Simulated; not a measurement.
### V2NOS MXene bilayer (AA) in a perpendicular field

The cell holds 10 atoms: 2 S, 4 V, 2 N and 2 O. Its edges and angles: a = 2.954 Å, b = 2.954 Å, c = 30.405 Å, α = 90.0°, β = 90.0°, γ = 120.0°. Regions: layer 1: V2NOS MXene, 5 atoms (1 S, 2 V, 1 N and 1 O); layer 2: V2NOS MXene, 5 atoms (1 S, 2 V, 1 N and 1 O). Vacuum lies along c.

```xyz
10
Lattice="2.9540 0.0000 0.0000 -1.4770 2.5582 0.0000 0.0000 0.0000 30.4046" Properties=species:S:1:pos:R:3
S     0.0000    1.7055    9.0000
V     1.4770    0.8527   10.6024
N     0.0000    0.0000   11.6839
V     0.0000    1.7055   12.7996
O     1.4770    0.8527   13.7874
S     0.0000    1.7055   16.6188
V     1.4770    0.8527   18.2207
N     0.0000    0.0000   19.3038
V     0.0000    1.7055   20.4319
O     1.4770    0.8527   21.4046
```

```yaml
method: plane-wave DFT, PBE-D4, built-in PAW (and 1 further level or step)
program: unnamed code
settings_of_one_run: cutoff 420 eV, 18×18×1 k-mesh, smearing width 0.02585 eV, 2 layers, stack V2NOS MXene bilayer (AA)
cost: 9 runs, 15 min in all on 4 threads of Intel Xeon Platinum 8259CL at 2.50GHz (Skylake/Cascade Lake), shared host (the runs of this entry)
notes: The program’s warnings: xc potential rough in thin density. There is no gap over 0.03 eV, with or without the field. The first relaxation ran with spin and lost its moment, and the later runs have none; other magnetic states were not tried. The MXene’s terminations sit over the metal atoms of its far layer; the site over carbon or nitrogen, which some compounds prefer, was not run.
gap_without_field: none
work_function_upper_face: 6.34 eV
step_between_the_vacuum_levels: 1.09 eV
equivalent_conductor_thickness_atoms_held: 14.0 Å
```

The induced dipole equals that of a perfect conductor 13.97 Å thick, while the outer atoms lie 12.40 Å apart. The two faces differ: the vacuum level above lies 1.09 eV higher than the one below.

[Logs are printed without paths, hosts, clocks, repeated set-up lines and the standing remarks that a program may print on its own settings, such as how far it seeks lower states.]

[Hosts, paths, dates, database ids (printed as entryN), source tags and the programs' standing remarks are cut or masked in the printed files.]

[Maps of the electrostatic potential energy from the program leave out the sawtooth potential of an applied field or a dipole correction, so their vacuum need not be flat; planar profiles and work functions include it.]
